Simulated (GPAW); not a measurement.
SrCl2 (2H monolayer), treated twice.

The cell holds 3 atoms: 1 Sr and 2 Cl. Cell: a = 4.067 Å, b = 4.067 Å, c = 14.700 Å, α = 90.0°, β = 90.0°, γ = 120.0°. Vacuum lies along c.

```xyz
3
Lattice="4.0673 0.0000 0.0000 -2.0337 3.5224 0.0000 0.0000 0.0000 14.7000" Properties=species:S:1:pos:R:3
Sr    0.0000    2.3483    7.3500
Cl    2.0337    1.1741    8.9822
Cl    2.0337    1.1741    5.7178
```

The structure was relaxed with LDA. The runs that relaxed it are not among those shown.

The first (GPAW, one-shot HSE06 on LDA, PAW, 6×6×1 mesh, static) moved the gap on the mesh from 4.80 eV to 6.59 eV.

Question: What gap does the second give (GPAW, one-shot PBE0 on LDA, PAW, 6×6×1 mesh, static)?

7.38 eV, that is +0.79 eV from the first. A hybrid holds a fixed share of exchange, and no screening is computed.

Measured cost of this study's runs, whether or not they are used above (GPAW, SrCl2, 3 atoms, cutoff 450 eV), all on 4 MPI ranks of Arm Neoverse V2, shared host:

| run | level | k-mesh | wall time |
| --- | --- | --- | --- |
| SCF | LDA | 9×9×1 | 7.1 s |
| hybrid levels | HSE06 on LDA | 6×6×1 | 3.4 s |
| hybrid levels | PBE0 on LDA | 6×6×1 | 3.7 s |

Each time is that of one step. Some steps read the files of earlier runs, which need not all be listed here.

[Paths, hosts, dates, memory and timing lines, banners, echoed tables and standing remarks are left out of the program output.]

[Logs are printed without paths, hosts, clocks, repeated set-up lines and the standing remarks that a program may print on its own settings, such as how far it seeks lower states.]

[Runs of the session that timed out or met a known fault of the program may be left out.]

[Hosts, paths, dates, database ids (printed as entryN), source tags and the programs' standing remarks are cut or masked in the printed files.]
